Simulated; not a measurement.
Rows from a G0W0 calculation on NaScSe2 (I-III-VI2 or I-V-VI2 ordering, started on the rocksalt lattice) (P4/nmm) (G0W0 on PBE, plane waves, PAW; 4×4×2 mesh, 562 empty bands, screening to 120 eV), in eV. Spin-orbit coupling is left out.

The structure was built from a prototype and need not be the compound's stable phase.

| row | k | band | start | Σx | Σc at the solution | Vxc |
| --- | --- | --- | --- | --- | --- | --- |
| A | Γ | c1 | 6.997 | -7.885 | -5.310 | -13.904 |
| B | Γ | c2 | 7.463 | -8.317 | -5.851 | -14.982 |
| C | Γ | v1 | 6.787 | -16.983 | 1.422 | -14.888 |

Q: Work out each quasiparticle level and how far it moved.

The quasiparticle equation reads E = start + Σx + Σc(E) − Vxc.

| row | E (eV) | shift (eV) |
| --- | --- | --- |
| A | 7.707 | +0.710 |
| B | 8.276 | +0.814 |
| C | 6.113 | −0.674 |

Limits: not at the basis limit; no spin-orbit coupling; coarse k mesh.

Cost of the run (G0W0, PBE, NaScSe2, 8 atoms, k-mesh 4×4×2, cutoff 420 eV, 562 empty bands, screening cutoff 120 eV, contour deformation): 15 min of wall time on 4 threads of Arm Neoverse V1, shared host.

[Runs of the session that timed out or met a known fault of the program may be left out.]

[Cells called generated may have been cut or substituted from an entry of the Crystallography Open Database or the Materials Project.]

[Hosts, paths, dates, database ids (printed as entryN), source tags and the programs' standing remarks are cut or masked in the printed files.]
